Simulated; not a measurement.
## SiS2 (1T monolayer): band gap by G0W0 on PBE

Aim: the quasiparticle gap of SiS2 (1T monolayer), starting from PBE.

Method: PBE, then G0W0 on it, plane waves, PAW.

## Step 1: Set-up

The cell holds 3 atoms: 1 Si and 2 S. Its edges and angles: a = 3.301 Å, b = 3.301 Å, c = 28.500 Å, α = 90.0°, β = 90.0°, γ = 120.0°. Vacuum lies along c.

The structure was relaxed with PBE. The runs that relaxed it are not among those shown. The Coulomb interaction is cut off across the vacuum.

## Step 2: The PBE band structure

Levels along a band path, at the cheap level, show where the edges lie and whether the meshes to come will hold them.

This step: DFT, PBE, plane waves, PAW; PAW set soft_1.

input.yaml

```yaml
crystal:
  lattice:
    - [3.3007335423, 0.0, 0.0]
    - [-1.6503667711, 2.8585190987, 0.0]
    - [0.0, 0.0, 28.5]
  atoms:
    - { symbol: Si, position: [0.0, 0.0, 0.5] }
    - { symbol: S, position: [0.3333333333, 0.6666666667, 0.5464422457] }
    - { symbol: S, position: [0.6666666667, 0.3333333333, 0.4535577543] }
  periodic: [true, true, false]
kpoints:
  mp_grid: { grid: [6, 6, 1] }
  band_path:
    path:
      - [0, 0, 0]
      - [0.5, 0, 0]
      - [0.3333333333333, 0.3333333333333, 0]
      - [0, 0, 0]
    npoints: 10
hamiltonian:
  xc: pbe
  pseudopotentials: { kind: paw, paw: { folder: soft_1 } }
scf:
  occupations: { method: fermi_dirac, width: 0.02 }
  n_extra_bands: 5
output:
  eigenvalues: true
  write_density: true
  write_potential: true
  elf: true
  volumetric_format: npy
```

Command:

```sh
dft run input.yaml --threads 4 --pin off --max-ram 17510MiB --backend cpu --events-out ev --progress --plain --runs-dir out
```

Numbers of over 12 decimals in the logs are rounded to 6 here.

What it wrote:

```text
scf.n_extra_bands = 5 over 8 filled bands (N_el = 16.0): the run solves 13 bands
Engine: dft, aarch64-unknown-linux-gnu
Pseudopotentials: kind: paw
Pseudopotential: Si, paw, valence charge 4, recommended cutoff 420 eV (normal), soft_1/Si.paw
Pseudopotential: S, paw, valence charge 6, recommended cutoff 420 eV (normal), soft_1/S.paw
Functional definition: PBE
  parameter kappa = 0.804
  parameter beta = 0.066725
  exchange = pbe_x(kappa = kappa, mu = beta*pi^2/3)
  correlation = pbe_c(beta = beta)
Crystal: 3 atoms, lattice volume = 268.903 Å³
Basis set: ecut = 420 eV, 5363 PW (Γ)
Bands: 13, of which v1, the nominal top of the filled ones, is band 8 counted from 1 (7 counted from 0)
Symmetry: 12 space group operations
Space group: P-3m1 (ITA 164), of the structure as read, at distance tolerance 6.5e-5 Å
k-points: 7 of 36
Non-local potential: Si, projectors of the file, l = 0: 2, l = 1: 2, l = 2: 1
Non-local potential: S, projectors of the file, l = 0: 2, l = 1: 2, l = 2: 1
PAW form: soft (Blöchl's): semilocal exchange-correlation on the pseudo side does not see the compensation charge
PAW one-centre angular grid: Si, 110 points (default); XC on 64 Gauss nodes
PAW one-centre angular grid: S, 110 points (default); XC on 64 Gauss nodes
Initial density: superposition of atomic densities (neutral atoms: chi_scale 0, normalization atom)
Initial wavefunctions: pseudopotential atomic-orbital guess
Functional: x = pbe(κ = 0.804, μ = 0.219515), c = pbe(β = 0.066725)
SCF iter   1: F=—  HF=-2441.861257 eV  |F-HF|=—  |Δ(HF+E_count)|=         —  Δρ=1.96e-2  dr2=1.02e0  ethr=3.10e-3  ⟨swp⟩=17.6  Hψ=1291  notcnv=0
preconditioner: auto → none  [insulator: Δε(μ)=1.757 eV  Ē_g=11.423 eV  σ=0.020 eV  W_gap=1.00  n_scr=14 (ndim 8)  ℏωp=9.1 eV  f_vac=0.754  D(μ)=0.00/eV (n_scr^D=0)  ε∞_Penn≈1.6]
SCF iter   2: F=—  HF=-2441.591502 eV  |F-HF|=—  |Δ(HF+E_count)|=   2.70e-1  Δρ=8.12e-3  dr2=9.59e-2  ethr=3.10e-3  ⟨swp⟩=3.4  Hψ=250  notcnv=0  defer=7
SCF iter   3: F=—  HF=-2441.585306 eV  |F-HF|=—  |Δ(HF+E_count)|=   6.20e-3  Δρ=2.86e-3  dr2=1.48e-2  ethr=6.00e-4  ⟨swp⟩=2.7  Hψ=148  notcnv=0  defer=7
SCF iter   4: F=—  HF=-2441.586643 eV  |F-HF|=—  |Δ(HF+E_count)|=   1.34e-3  Δρ=7.87e-4  dr2=7.32e-3  ethr=9.24e-5  ⟨swp⟩=4.1  Hψ=235  notcnv=0  defer=7
SCF iter   5: F=—  HF=-2441.584892 eV  |F-HF|=—  |Δ(HF+E_count)|=   1.75e-3  Δρ=2.40e-4  dr2=1.58e-4  ethr=4.57e-5  ⟨swp⟩=3.6  Hψ=181  notcnv=0  defer=8
SCF iter   6: F=—  HF=-2441.584939 eV  |F-HF|=—  |Δ(HF+E_count)|=   4.70e-5  Δρ=1.88e-4  dr2=2.15e-4  ethr=9.89e-7  ⟨swp⟩=4.0  Hψ=221  notcnv=0  defer=7
SCF iter   7: F=—  HF=-2441.584884 eV  |F-HF|=—  |Δ(HF+E_count)|=   5.42e-5  Δρ=2.52e-5  dr2=3.40e-6  ethr=9.89e-7  ⟨swp⟩=2.4  Hψ=131  notcnv=0  defer=7
SCF iter   8: F=—  HF=-2441.584895 eV  |F-HF|=—  |Δ(HF+E_count)|=   1.07e-5  Δρ=2.97e-6  dr2=2.00e-8  ethr=6.25e-10  ⟨swp⟩=13.6  Hψ=749  notcnv=0
SCF iter   9: F=-2441.584895 eV  HF=-2441.584895 eV  |F-HF|=1.26e-9  |Δ(HF+E_count)|=   3.42e-9  Δρ=1.17e-6  dr2=2.69e-9  ethr=1.25e-10  ⟨swp⟩=1.1  Hψ=297  notcnv=0
SCF 1 converged in 9 iterations: F = -2441.584895 eV  dr2 = 2.69e-9
  greatest PAW one-centre occupation: 0.864 electrons in one spin orbital (limit 2), on the S atom at site 2 (counted from 0), in its partial waves of l = 0
NSCF: frozen V_eff on 31 k-points
WARN: The output density's exchange-correlation potential varies sharply where the density is thin. Do not read a vacuum level from v_tot or v_xc, or from such a field of the output density. On a cell that repeats whose density bears no net charge and no dipole along the vacuum's axis use v_es (v_loc + v_h of the components); under efield.dipole_correction with no amplitude use v_es + v_field, which holds any externa [...]
SCF converged after 9 iterations
Free energy (F): -2441.584895 eV
Harris-Foulkes:  -2441.584895 eV  (|F-HF|=1.26e-9)
Internal energy: -2441.584895 eV  (E = F + TS)
E sigma→0 (E₀):  -2441.584895 eV
Fermi energy:    -5.770805 eV
--- Per-component energies (eV) ---
  E_band       = -191.031802
  E_kinetic    = 256.317364
  E_local      = -14108.841437  (includes V_loc(G=0)·N_el)
  E_nonlocal   = 89.386040
  E_hartree    = 6903.871991
  E_xc         = -235.296499
  E_vxc        = -214.717198  (∫ρ·V_xc dr)
  E_paw        = -1728.480606  (= ΣΔE_a)
  E_vpaw       = -20.920392  (= ΣTr[D̂ρ^β])
  E_aug_tail   = 0.000032  (compensation charges beyond the density's cutoff)
  E_ewald      = 6381.458220
  E_smearing   = -0.000000  (= −TS)
  E_closure    = 0.000000  (closes the sum)
  Σ components = -2441.584895   (vs F -2441.584895, Δ=0.00e0)
--- Band table (eV; the first three rows and the last of 7) ---
  k-point 0: bands = [... 4 lower, -6.9061, -6.9061, -6.8500, -6.8500, -2.6393, -1.9370 (-1.9369°), -1.2748, -1.2748, ... 1 higher]
  k-point 1: bands = [... 4 lower, -8.0674, -7.9896, -7.4172, -6.4806, -2.8123, -1.0312 (-1.0312°), -0.5323 (-0.5323°), -0.2578, ... 1 higher]
  k-point 2: bands = [... 4 lower, -9.3245, -9.0593, -7.2938, -6.8425, -4.3634, -1.1404, -0.7458, 0.4031, ... 1 higher]
  k-point 6: bands = [... 4 lower, -11.2480, -10.7697, -7.4927, -7.4927, -3.3116, 0.0811, 0.0811, 1.3747, ... 1 higher]
  ° read free of the cell's end (the report's vacuum.weakly_bound_levels)
```

Elapsed: 1.6 s, on 4 threads of Arm Neoverse V1, shared host; peak memory 0.43 GiB.

Reading the cycles: dr2 is the Hartree energy of the density residual (eV), the measure of convergence; HF is the Harris–Foulkes estimate of the energy, which meets the free energy F at convergence.

Numbers from this step:

```
filled bands                    : 8
gap                             : 1.394 eV
valence top at                  : k = (0.150, 0.000, 0.000)
conduction bottom at            : M
least direct gap                : 1.984 eV
cell height                     : 28.5 Å
thickness between outer atoms   : 2.647 Å
ionisation potential (top face) : 6.469 eV
electron affinity (top face)    : 5.075 eV
```

The gap is indirect, with the least direct gap 0.59 eV higher.

Electronic bands along the path, in eV, zero at the top of the highest nominally filled band; v1 is the highest filled band, c1 the lowest empty one:

```
  point     v4     v3     v2     v1    c1    c2    c3    c4
      Γ  -0.44  -0.44  -0.38  -0.38  3.83  4.53  5.19  5.19
halfway  -2.46  -2.16  -0.85  -0.17  2.84  5.56  6.16  6.54
      M  -2.95  -2.51  -1.02  -0.59  1.39  5.13  5.39  6.57
halfway  -4.22  -2.99  -1.23  -0.83  2.74  5.96  6.50  6.54
      K  -4.78  -4.30  -1.02  -1.02  3.16  6.55  6.55  7.84
halfway  -3.71  -1.69  -1.37  -0.51  3.66  5.59  6.40  6.85
      Γ  -0.44  -0.44  -0.38  -0.38  3.83  4.53  5.19  5.19
```

Valence density in the ca plane at fractional y = 0.000, with atoms of Si within 0.2 Å of it. It is the smooth field of the valence electrons, not physical close to the nuclei.

Ten even steps from '0' (0.00 e/Å³) to '9' (0.51 e/Å³), each cell a mean:
```
00000000000000000001356435632100000000000000
00000000000000000012467667753100000000000000
00000000000000000124677666775310000000000000
00000000000000000137986445898520000000000000
00000000000000000147996445898520000000000000
00000000000000000135886556786420000000000000
00000000000000000013567667764210000000000000
00000000000000000011357546642100000000000000
00000000000000000001255324531000000000000000
```
Columns run along c (16.0 Å, from fractional 0.20 to 0.76 of the cell), rows up along a (3.3 Å). Atoms in or near the plane, at fractional coordinates: Si at (0.50, 0.00).

ELF in the ca plane at fractional y = 0.000, with atoms of Si within 0.2 Å of it. It is the smooth field of the valence electrons, not physical close to the nuclei.

Values, 5 rows by 16 columns, each cell a mean:
```
0.00 0.00 0.00 0.00 0.00 0.01 0.07 0.33 0.40 0.46 0.18 0.03 0.00 0.00 0.00 0.00
0.00 0.00 0.00 0.00 0.00 0.08 0.46 0.67 0.49 0.62 0.62 0.29 0.02 0.00 0.00 0.00
0.00 0.00 0.00 0.00 0.01 0.15 0.66 0.74 0.36 0.56 0.76 0.47 0.05 0.00 0.00 0.00
0.00 0.00 0.00 0.00 0.00 0.05 0.32 0.59 0.52 0.62 0.49 0.18 0.01 0.00 0.00 0.00
0.00 0.00 0.00 0.00 0.00 0.00 0.03 0.25 0.36 0.38 0.11 0.02 0.00 0.00 0.00 0.00
```
Columns run along c (16.0 Å, from fractional 0.20 to 0.76 of the cell), rows up along a (3.3 Å). Atoms in or near the plane, at fractional coordinates: Si at (0.50, 0.00).

## Step 3: The quasiparticle correction

G0W0 replaces the xc potential by the self-energy, built once from these orbitals. Only a window of levels is corrected, while the sums run over the empty bands that the input names. This step takes PAW set soft_1 files.

This step: G0W0 on PBE, plane waves, PAW; PAW set soft_1.

input.yaml, the sections that differ from step 2:

```yaml
kpoints:
  mp_grid: { grid: [6, 6, 1] }
scf:
  occupations: { method: fixed }
  convergence: { dr2_threshold: 1.0e-10 }
gw:
  n_empty_bands: 521
  ecut_chi: 90.0
  qp_bands: [v2, c2]
  qp_kpoints: band_edges
  screening: { model: contour_deformation }
# crystal, hamiltonian: as in step 2
# output: removed
```

What it wrote:

```text
[...]
Crystal: 3 atoms, lattice volume = 268.903 Å³
Basis set: ecut = 420 eV, 5363 PW (Γ)
Bands: 12, of which v1, the nominal top of the filled ones, is band 8 counted from 1 (7 counted from 0)
Symmetry: 12 space group operations
[...]
k-points: 7 of 36
[...]
SCF iter   1: F=—  HF=-2441.861221 eV  |F-HF|=—  |Δ(HF+E_count)|=         —  Δρ=1.96e-2  dr2=1.02e0  ethr=3.10e-3  ⟨swp⟩=9.4  Hψ=748  notcnv=0  defer=12
[...]
SCF iter  10: F=-2441.584895 eV  HF=-2441.584895 eV  |F-HF|=1.91e-11  |Δ(HF+E_count)|=   6.25e-9  Δρ=9.89e-8  dr2=3.74e-11  ethr=1.00e-12  ⟨swp⟩=15.9  Hψ=966  notcnv=0
SCF 1 converged in 10 iterations: F = -2441.584895 eV  dr2 = 3.74e-11
[...]
NSCF: frozen V_eff on 7 k-points
G₀W₀ screening: q 1/7
[... further progress lines ...]
SCF converged after 10 iterations
Free energy (F): -2441.584895 eV
[...]
Internal energy: -2441.584895 eV  (E = F + TS)
E sigma→0 (E₀):  -2441.584895 eV
Fermi energy:    -6.480594 eV
[...]
--- Band table (eV; the first three rows and the last of 7) ---
  k-point 0: bands = [... 4 lower, -6.9062, -6.9062, -6.8500, -6.8500, -2.6393, -1.9370, -1.2749, -1.2749]
  k-point 1: bands = [... 4 lower, -8.0674, -7.9896, -7.4172, -6.4806, -2.8124, -1.0312 (-1.0312°), -0.5324, -0.2578]
  k-point 2: bands = [... 4 lower, -9.3246, -9.0593, -7.2938, -6.8425, -4.3635, -1.1404, -0.7458, 0.4030]
  k-point 6: bands = [... 4 lower, -11.2480, -10.7698, -7.4927, -7.4927, -3.3116, 0.0811, 0.0811, 1.3746]
  ° read free of the cell's end (the report's vacuum.weakly_bound_levels)
--- G₀W₀: contour deformation, 6 samples at zero and on the imaginary axis and 2 off it, 36 q-points, 521 empty bands' worth ---
  eigenvalues of the whole cell's RPA ε∞ on this k-mesh (on a slab, of 1 + 4πα/V) = 1.1539, 2.4360, 2.4360; static W/v taken at q = 0 is 0.592238
  bands read: the sum over 529 bands ends inside a degenerate multiplet in 2 slots, whose members it reads at an even weight; the widest, k=0: bands 529 to 530 (counted from 1) at 1/2 each
  gw.qp_kpoints: band_edges: 6 of 7 stored k-points solved, in 1 pass; an edge of the gap read off the rows below is read off those points alone
    valence top: of the k-points left out ik 5 came nearest to being solved in a further pass, in band 8 (counted from 1, as in the quasiparticle table): it holds the edge there only if its correction is more favourable than any solved in that band by at least 0.616 eV; those differ by 0.148 eV
    conduction bottom: of the k-points left out ik 5 came nearest to being solved in a further pass, in band 9 (counted from 1, as in the quasiparticle table): it holds the edge there only if its correction is more favourable than any solved in that band by at least 1.513 eV; those differ by 0.140 eV
    ik  band        ε_KS         Σx   Σc(E_QP)       V_xc       Z   E_QP_lin       E_QP  E_QP is
     0     7     -6.8500   -18.3713     1.7418   -15.8429  0.7599    -7.6470    -7.6365  root
     0     8     -6.8500   -18.3713     1.7418   -15.8429  0.7599    -7.6470    -7.6365  root
     0     9     -2.6393    -9.9668    -3.8537   -14.6771  0.7833    -1.7714    -1.7827  root
     0    10     -1.9370    -8.5530    -4.1596   -13.5476  0.7823    -1.0907    -1.1020  root
     1     7     -7.4172   -17.5568     2.2741   -14.3340  0.7477    -8.3882    -8.3659  root
     1     8     -6.4806   -18.3443     1.6114   -16.0019  0.7589    -7.2203    -7.2116  root
     1     9     -2.8124    -9.5221    -3.9082   -14.3018  0.7667    -1.9268    -1.9410  root
     1    10     -1.0312    -7.1655    -3.7451   -11.6387  0.7950    -0.2949    -0.3031  root
     2     7     -7.2938   -17.8434     2.1805   -14.7561  0.7477    -8.2199    -8.2007  root
     2     8     -6.8425   -18.1601     1.7337   -15.6712  0.7548    -7.6080    -7.5976  root
     2     9     -4.3635    -9.1730    -3.4535   -13.4098  0.7777    -3.5712    -3.5803  root
     2    10     -1.1404    -6.3685    -3.9704   -11.0627  0.7933    -0.4074    -0.4166  root
     3     7     -7.4885   -17.6519     2.1817   -14.5769  0.7448    -8.4023    -8.3817  root
     3     8     -7.0587   -18.1108     1.8167   -15.5254  0.7523    -7.8396    -7.8274  root
     3     9     -5.0749    -9.0868    -3.2623   -13.0980  0.7810    -4.3188    -4.3260  root
     3    10     -1.3364    -7.4369    -4.1733   -12.3958  0.7698    -0.5471    -0.5508  root
     4     7     -7.8374   -17.4443     1.9619   -14.6860  0.7436    -8.6483    -8.6338  root
     4     8     -6.9782   -17.8580     2.0294   -14.9498  0.7530    -7.8726    -7.8569  root
     4     9     -2.8139   -10.3338    -3.8258   -15.0482  0.7586    -1.9090    -1.9254  root
     4    10     -0.8770    -7.4178    -4.3394   -12.5886  0.7693    -0.0327    -0.0457  root
     6     7     -7.4927   -17.8392     2.1645   -14.8076  0.7434    -8.3788    -8.3598  root
     6     8     -7.4927   -17.8392     2.1645   -14.8076  0.7434    -8.3788    -8.3598  root
     6     9     -3.3116    -9.3770    -3.6356   -13.8588  0.7672    -2.4521    -2.4656  root
     6    10      0.0811    -7.0796    -4.2682   -12.1756  0.7744     0.9223     0.9090  root
```

It took 2.4 min on 4 threads; peak memory 2.8 GiB; 9.5 min of CPU time.

Numbers from this step:

```
bands summed                                 : 529
plane waves in the screening matrix          : 555
q-points in the mesh                         : 36
G0W0 gap on the mesh                         : 2.886 eV
k of the valence top                         : 0, 0.1667, 0
k of the conduction bottom                   : 0, -0.5, 0
starting gap on the mesh                     : 1.406 eV
Z at the valence top                         : 0.7589
Z at the conduction bottom                   : 0.7810
least direct G0W0 gap on the computed points : 3.501 eV
```

The gap on the mesh goes from 1.41 eV to 2.89 eV, a correction of +1.48 eV. Between the two edge states, bare exchange in place of the xc potential would open the gap by 6.35 eV, and correlation takes back 4.87 eV.

(Continued in part 2 of 2.)

[Paths, hosts, dates, memory and timing lines, banners, echoed tables and standing remarks are left out of the program output.]

[Logs are printed without paths, hosts, clocks, repeated set-up lines and the standing remarks that a program may print on its own settings, such as how far it seeks lower states.]

[Runs of the session that timed out or met a known fault of the program may be left out.]

[Cells called generated may have been cut or substituted from an entry of the Crystallography Open Database or the Materials Project.]

[Hosts, paths, dates, database ids (printed as entryN), source tags and the programs' standing remarks are cut or masked in the printed files.]
